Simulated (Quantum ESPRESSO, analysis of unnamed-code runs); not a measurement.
Entries from a set of simulations; values are calculated unless marked as measured.

### BAs (F-43m):O_As (+1), modes by finite differences (Quantum ESPRESSO)

The cell holds 64 atoms: 32 B, 31 As and 1 O. Its edges and angles: a = 9.639 Å, b = 9.639 Å, c = 9.639 Å, α = 90.0°, β = 90.0°, γ = 90.0°. It derives from BAs. Nearest the centre at fractional (0.375, 0.375, 0.375): O8 at 0.83 Å, B12 at 1.86 Å, B19 at 1.86 Å, B57 at 2.47 Å, B34 at 2.47 Å, As15 at 3.26 Å, As23 at 3.26 Å, As31 at 3.40 Å. The cell carries charge +1.

```yaml
method: Quantum ESPRESSO plane-wave DFT, PBE, GBRV 1.5 PBE potentials; relaxation of all atoms of a defect supercell at fixed charge in a uniform background (and 2 further levels or steps)
program: Quantum ESPRESSO 7.5 and analysis of the unnamed code runs 0.2.0
settings_of_one_run: cutoff 612.256 eV, 136 bands, valence As: 5.0, B: 3.0, O: 6.0 e, potential kinds As: us, B: us, O: us
cost: 43 runs, 69 min in all on 4 MPI ranks of Arm Neoverse V1, shared host (the runs of this entry)
notes: The cell carries charge +1 in a uniform background. Limits: harmonic modes at zero temperature, one cell at the zone centre, and PBE’s own bond lengths, which move frequencies by a few per cent; hydrogen in a bridge or a short hydrogen bond is strongly anharmonic, and modes on the outer displaced atoms depend on the cut.
atoms_displaced: 7
highest_modes: 1017, 856, 640, 615 cm⁻¹
highest_mode_lies_on: O8, share 0.60
```

The highest mode lies at 1017 cm⁻¹, with a share of 0.60 on O8. In the relaxed cell the nearest neighbours of O8 are B12 at 1.42 Å, B19 at 1.42 Å and As21 at 2.90 Å.

[Logs are printed without paths, hosts, clocks, repeated set-up lines and the standing remarks that a program may print on its own settings, such as how far it seeks lower states.]

[Hosts, paths, dates, database ids (printed as entryN), source tags and the programs' standing remarks are cut or masked in the printed files.]
